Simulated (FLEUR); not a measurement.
**Collinear magnetic orders of Ir/2 ML Ni on Ir(111), fcc site, 3 substrate layers with FLEUR**

The cell holds 6 atoms: 4 Ir and 2 Ni. Cell: a = 2.709 Å, b = 2.709 Å, c = 24.489 Å, α = 90.0°, β = 90.0°, γ = 120.0°. pseudomorphic film on the measured substrate lattice, hard-sphere layer spacings, unrelaxed, 14 A of vacuum. Vacuum lies along c.

```
method                                                                      : PBE; all-electron FLAPW film, Dirac cores, scalar-relativistic bands (and 1 further level or step)
program                                                                     : FLEUR MaX-R8.1
settings of one run                                                         : kmax 3.68 1/bohr, gmax 11 1/bohr, muffin tin radii Ir: 2.43, Ni: 2.23 bohr, lmax Ir: [6, 6], Ni: [6, 6], hist occupations, smearing width 0.01 eV, mixer Anderson, mixing 0.03, max iterations 120, stop 2.00e-5 me/bohr³, film mode on, collinear spin, 12×12×1 k-mesh, mesh matched on, starting moments 0 0 0 1 1 0 μB
cost                                                                        : 4 runs, 13 min in all on 8 MPI ranks of AMD EPYC 9B45 (Zen 5), shared host (the runs of this entry)
notes                                                                       : The run is spin-polarised, with a total moment of 1.61 μB a cell. This is the lowest of 3 finished starts, no proof of the ground state. A substrate of 3 unrelaxed layers is a model; thickness and relaxation can move these numbers.
lowest state found                                                          : ferromagnetic (initial ferro ++)
largest site spin moment                                                    : 0.724 μB
next finished state                                                         : ferrimagnetic, 19.2 meV a seeded atom higher
energy gained by spin polarisation                                          : 31.2 meV a seeded atom
orbital moment on the atom of largest spin, along its spin (spin–orbit run) : 0.0717 μB
```

The lowest state found is ferromagnetic, reached from the start ferro ++, with moments up to 0.724 μB. The next finished state costs 19 meV a seeded atom.

[Logs and program files are shortened in this print: banners, set-up blocks, solver, clock and traceback lines can be left out without a mark of their own.]

[Logs are printed without paths, hosts, clocks, repeated set-up lines and the standing remarks that a program may print on its own settings, such as how far it seeks lower states.]

[Hosts, paths, dates, database ids (printed as entryN), source tags and the programs' standing remarks are cut or masked in the printed files.]

[Where a cell is said to come from a database of computed structures, the database is the Materials Project.]
